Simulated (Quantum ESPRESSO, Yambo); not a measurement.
# Gap slopes of SnI2 (1T monolayer) from G0W0 (biaxial strain), part 2 of 2

Aim: the gap of SnI2 (1T monolayer) under biaxial strain, by PBE and G0W0.

Quantum ESPRESSO 7.5 and Yambo 5.3.0; PBE and many-body steps on it, plane waves. Known limits of the many-body steps: not at the basis limit; no spin-orbit coupling; bindings not settled in the k mesh.

So far. Step 7 (G0W0, strain -1 %): The gap on the mesh goes from 2.11 eV to 3.37 eV, a correction of +1.26 eV. Step 8 (Excitons, strain -1 %): The lowest state lies at 2.841 eV, 0.941 eV under the direct gap.

## (9) G0W0, strain -2 %

This step: G0W0 on PBE, plane waves, norm-conserving pseudopotentials.

The cell differs from the one that the last finished run ended in (a 4.533 → 4.487 Å, b 4.533 → 4.487 Å).

gw3.in reads:

```
HF_and_locXC
gw0
dyson
ppa
em1d
rim_cut
rim_w
RandQpts= 3000000
RandGvec= 100 RL
CUTGeo= "slab z"
RandGvecW= 9 RL
EXXRLvcs= 84 Ry
VXCRLvcs= 336 Ry
Chimod= "HARTREE"
% BndsRnXp
 1 | 172 |
%
NGsBlkXp= 735 RL
% LongDrXp
 1 | 1 | 0 |
%
% GbndRnge
 1 | 172 |
%
DysSolver= "n"
ExtendOut
PPAPntXp= 27.21138 eV
% QPkrange
 2 | 2 | 35 | 38 |
 1 | 1 | 35 | 38 |
%
```

The run is started by

```bash
OMP_NUM_THREADS=2 mpirun -n 2 yambo -F gw3.in -J gw3 -C gw3 > gw3.log
```

The program printed:

```text
 Yambo, version 5.3.0

 [02] CORE Variables Setup
 =========================

  [... cell, symmetries and grids as in the set-up ...]

  [02.05] Energies & Occupations
  ==============================

  [X] === General ===
  [X] Electronic Temperature                        :  0.000000  0.000000 [eV K]
  [X] Bosonic    Temperature                        :  0.000000  0.000000 [eV K]
  [X] Finite Temperature mode                       : no
  [X] El. density                                   :  0.25809E+24 [cm-3]
[...]
Sc bands terminator                              : no
  Sx RL components                                 :  24545

  QP @ state[ 1 ] K range                          :  1  2
  QP @ state[ 1 ] b range                          :   35   38
  GF energies kind                                 : Perdew, Burke & Ernzerhof(X)+Perdew, Burke & Ernzerhof(C)
  GF WF`s kind                                     : Perdew, Burke & Ernzerhof(X)+Perdew, Burke & Ernzerhof(C)
  Xs energies kind                                 : Perdew, Burke & Ernzerhof(X)+Perdew, Burke & Ernzerhof(C)
  Xs WF`s kind                                     : Perdew, Burke & Ernzerhof(X)+Perdew, Burke & Ernzerhof(C)

 [14] Game Over & Game summary
```

This step gave:

* G0W0 gap on the points computed: 3.391 eV
* starting gap on the mesh: 2.138 eV
* k of the valence top: 0, 0.1667, 0
* k of the conduction bottom: 0, 0, 0
* least direct G0W0 gap on the computed points: 3.790 eV

The gap on the mesh goes from 2.14 eV to 3.39 eV, a correction of +1.25 eV.

Again on this cell's own states.

## (10) Excitons, strain -2 %

This step: Bethe-Salpeter equation on PBE with a scissors shift, plane waves, norm-conserving pseudopotentials.

bse4.in reads:

```
optics
bss
bse
em1s
dipoles
rim_cut
rim_w
RandQpts= 3000000
RandGvec= 100 RL
CUTGeo= "slab z"
RandGvecW= 9 RL
Chimod= "HARTREE"
BSKmod= "SEX"
BSEmod= "resonant"
BSSmod= "d"
BSENGexx= 30 Ry
BSENGBlk= 4 Ry
% BSEQptR
 1 | 1 |
%
% BSEBands
 31 | 39 |
%
% BEnRange
 0 | 6 | eV
%
% BDmRange
 0.05 | 0.05 | eV
%
BEnSteps= 121
% BLongDir
 1 | 0 | 0 |
%
% BndsRnXs
 1 | 69 |
%
NGsBlkXs= 4 Ry
% LongDrXs
 1 | 1 | 0 |
%
% KfnQP_E
 1.308 | 1.0 | 1.0 |
%
WRbsWF
FFTGvecs= 38 Ry
```

The run is started by

```bash
OMP_NUM_THREADS=2 mpirun -n 2 yambo -F bse4.in -J bse4 -C bse4 > bse4.log
```

The program printed:

```text
 Yambo, version 5.3.0

 [02] CORE Variables Setup
 =========================

  [... cell, symmetries and grids as in the set-up ...]

  [02.05] Energies & Occupations
  ==============================

  [X] === General ===
  [X] Electronic Temperature                        :  0.000000  0.000000 [eV K]
  [X] Bosonic    Temperature                        :  0.000000  0.000000 [eV K]
  [X] Finite Temperature mode                       : no
  [X] El. density                                   :  0.25809E+24 [cm-3]
[...]
< -Wc [G = 5,G`=0] >-0.374433E-4  0.00000 * < -Wc [G = 6,G`=0] > 0.116509E-3  0.00000
     < -Wc [G = 7,G`=0] > 0.116533E-3  0.00000 * < -Wc [G = 8,G`=0] >-0.102573E-4  0.00000
     < -Wc [G = 9,G`=0] >-0.102575E-4  0.00000

    [09.01.05.04] Screened interaction header I/O
    =============================================

    [09.01.05.05] Main kernel loop
    ==============================

    [09.01.05.06] Wave-Function Phases
    ==================================

    [BSE] WF phases found       :  73.54497 [o/o]

   [09.01.06] BSE solver(s) @q1
   ============================

   [09.01.07] Diago Solver @q1
   ===========================

 [12] Game Over & Game summary
```

This step gave:

| Quantity | Value |
| --- | --- |
| transitions in the window | 648 |
| direct gap of the transition levels | 3.790 eV |
| lowest state | 2.855 eV |
| first strong exciton (over a fiftieth of the strongest listed) | 2.924 eV |
| binding of the lowest state below the direct gap | 0.9356 eV |

The lowest state lies at 2.855 eV, 0.936 eV under the direct gap.

## (11) G0W0, strain +2 %

This step: G0W0 on PBE, plane waves, norm-conserving pseudopotentials.

The cell differs from the one that the last finished run ended in (a 4.487 → 4.670 Å, b 4.487 → 4.670 Å).

gw5.in, as its differences from gw3.in of step 9:

```diff
@@ -28,3 +28,3 @@
 % QPkrange
- 2 | 2 | 35 | 38 |
+ 7 | 7 | 35 | 38 |
  1 | 1 | 35 | 38 |
```

The run is started by

```bash
OMP_NUM_THREADS=2 mpirun -n 2 yambo -F gw5.in -J gw5 -C gw5 > gw5.log
```

The program printed:

```text
 Yambo, version 5.3.0

 [02] CORE Variables Setup
 =========================

  [... cell, symmetries and grids as in the set-up ...]

  [02.05] Energies & Occupations
  ==============================

  [X] === General ===
  [X] Electronic Temperature                        :  0.000000  0.000000 [eV K]
  [X] Bosonic    Temperature                        :  0.000000  0.000000 [eV K]
  [X] Finite Temperature mode                       : no
  [X] El. density                                   :  0.23824E+24 [cm-3]
[...]
QP @ state[ 1 ] b range                          :   35   38
  QP @ state[ 2 ] K range                          :   7   7
  QP @ state[ 2 ] b range                          :   35   38
  GF energies kind                                 : Perdew, Burke & Ernzerhof(X)+Perdew, Burke & Ernzerhof(C)
  GF WF`s kind                                     : Perdew, Burke & Ernzerhof(X)+Perdew, Burke & Ernzerhof(C)
  Xs energies kind                                 : Perdew, Burke & Ernzerhof(X)+Perdew, Burke & Ernzerhof(C)
  Xs WF`s kind                                     : Perdew, Burke & Ernzerhof(X)+Perdew, Burke & Ernzerhof(C)

 [14] Game Over & Game summary
```

This step gave:

* G0W0 gap on the points computed: 3.299 eV
* starting gap on the mesh: 1.995 eV
* k of the valence top: 0.3333, 0.3333, 0
* k of the conduction bottom: 0, 0, 0
* least direct G0W0 gap on the computed points: 3.784 eV

The gap on the mesh goes from 1.99 eV to 3.30 eV, a correction of +1.30 eV.

Again on this cell's own states.

## (12) Excitons, strain +2 %

This step: Bethe-Salpeter equation on PBE with a scissors shift, plane waves, norm-conserving pseudopotentials.

bse6.in, as its differences from bse4.in of step 10:

```diff
@@ -34,3 +34,3 @@
 % BndsRnXs
- 1 | 69 |
+ 1 | 71 |
 %
@@ -41,3 +41,3 @@
 % KfnQP_E
- 1.308 | 1.0 | 1.0 |
+ 1.371 | 1.0 | 1.0 |
 %
```

The run is started by

```bash
OMP_NUM_THREADS=2 mpirun -n 2 yambo -F bse6.in -J bse6 -C bse6 > bse6.log
```

The program printed:

```text
 Yambo, version 5.3.0

 [02] CORE Variables Setup
 =========================

  [... cell, symmetries and grids as in the set-up ...]

  [02.05] Energies & Occupations
  ==============================

  [X] === General ===
  [X] Electronic Temperature                        :  0.000000  0.000000 [eV K]
  [X] Bosonic    Temperature                        :  0.000000  0.000000 [eV K]
  [X] Finite Temperature mode                       : no
  [X] El. density                                   :  0.23824E+24 [cm-3]
[...]
< -Wc [G = 9,G`=0] >-0.703111E-5  0.00000 * < -Wc [G = 10,G`=0] >-0.252858E-5  0.00000
     < -Wc [G = 11,G`=0] >-0.254252E-5  0.00000 * < -Wc [G = 12,G`=0] >-0.702254E-5  0.00000
     < -Wc [G = 13,G`=0] >-0.254580E-5  0.00000

    [09.01.05.04] Screened interaction header I/O
    =============================================

    [09.01.05.05] Main kernel loop
    ==============================

    [09.01.05.06] Wave-Function Phases
    ==================================

    [BSE] WF phases found       :  73.80952 [o/o]

   [09.01.06] BSE solver(s) @q1
   ============================

   [09.01.07] Diago Solver @q1
   ===========================

 [12] Game Over & Game summary
```

Numbers from this step:

| Quantity | Value |
| --- | --- |
| transitions in the window | 648 |
| direct gap of the transition levels | 3.783 eV |
| lowest state | 2.821 eV |
| first strong exciton (over a fiftieth of the strongest listed) | 2.946 eV |
| binding of the lowest state below the direct gap | 0.9623 eV |

The lowest state lies at 2.821 eV, 0.962 eV under the direct gap.

## (13) The series

One mesh (6×6×1), Godby-Needs plasmon pole, 172 bands in every cell; biaxial strain per length. Bindings count from the shifted direct gap of the exciton run.

| strain (%) | PBE gap (eV) | G0W0 gap (eV) | least direct G0W0 gap (eV) | G0W0 edges | lowest exciton (eV) | binding (eV) |
| --- | --- | --- | --- | --- | --- | --- |
| -2 | 2.138 | 3.391 | 3.790 | (0.000, 0.167, 0.000) to Γ | 2.855 | 0.936 |
| -1 | 2.108 | 3.370 | 3.783 | (0.000, 0.167, 0.000) to Γ | 2.841 | 0.941 |
| +0 | 2.079 | 3.358 | 3.780 | (0.167, 0.167, 0.000) to Γ | 2.833 | 0.947 |
| +2 | 1.995 | 3.299 | 3.784 | (0.333, 0.333, 0.000) to Γ | 2.821 | 0.962 |

## (14) Results

```
slope under compression      : −30 (PBE) and −16 (G0W0) meV per %
slope under tension          : −42 (PBE) and −29 (G0W0) meV per %
GW settings, unstrained cell : 6×6×1 mesh, 172 bands
known limits                 : not at the basis limit; no spin-orbit coupling
```

In words: On the side of compression the slopes of gap against strain are −30 (PBE) and −16 (G0W0) meV per %. On the side of tension the slopes of gap against strain are −42 (PBE) and −29 (G0W0) meV per %. The G0W0 edges are not at the same points in all cells. The lowest exciton goes from 2.85 eV to 2.82 eV and its binding from 0.94 eV to 0.96 eV, on one mesh that does not settle the binding. Gaps are read on the mesh, so a valley between its points is missed. Bands and cutoff are finite, so the gap is not at the basis limit. The miss can reach some tenths of an eV and take either sign; the mesh is an error of its own. In the G0W0 run levels were corrected at 2 k points alone, so a gap called «on the mesh» is the least over those, and an edge elsewhere would be missed. The many-body steps are scalar-relativistic: spin-orbit coupling is not in them.

[Paths, hosts, dates, memory and timing lines, banners, echoed tables and standing remarks are left out of the program output.]

[Logs are printed without paths, hosts, clocks, repeated set-up lines and the standing remarks that a program may print on its own settings, such as how far it seeks lower states.]

[Runs of the session that timed out or met a known fault of the program may be left out.]

[Hosts, paths, dates, database ids (printed as entryN), source tags and the programs' standing remarks are cut or masked in the printed files.]
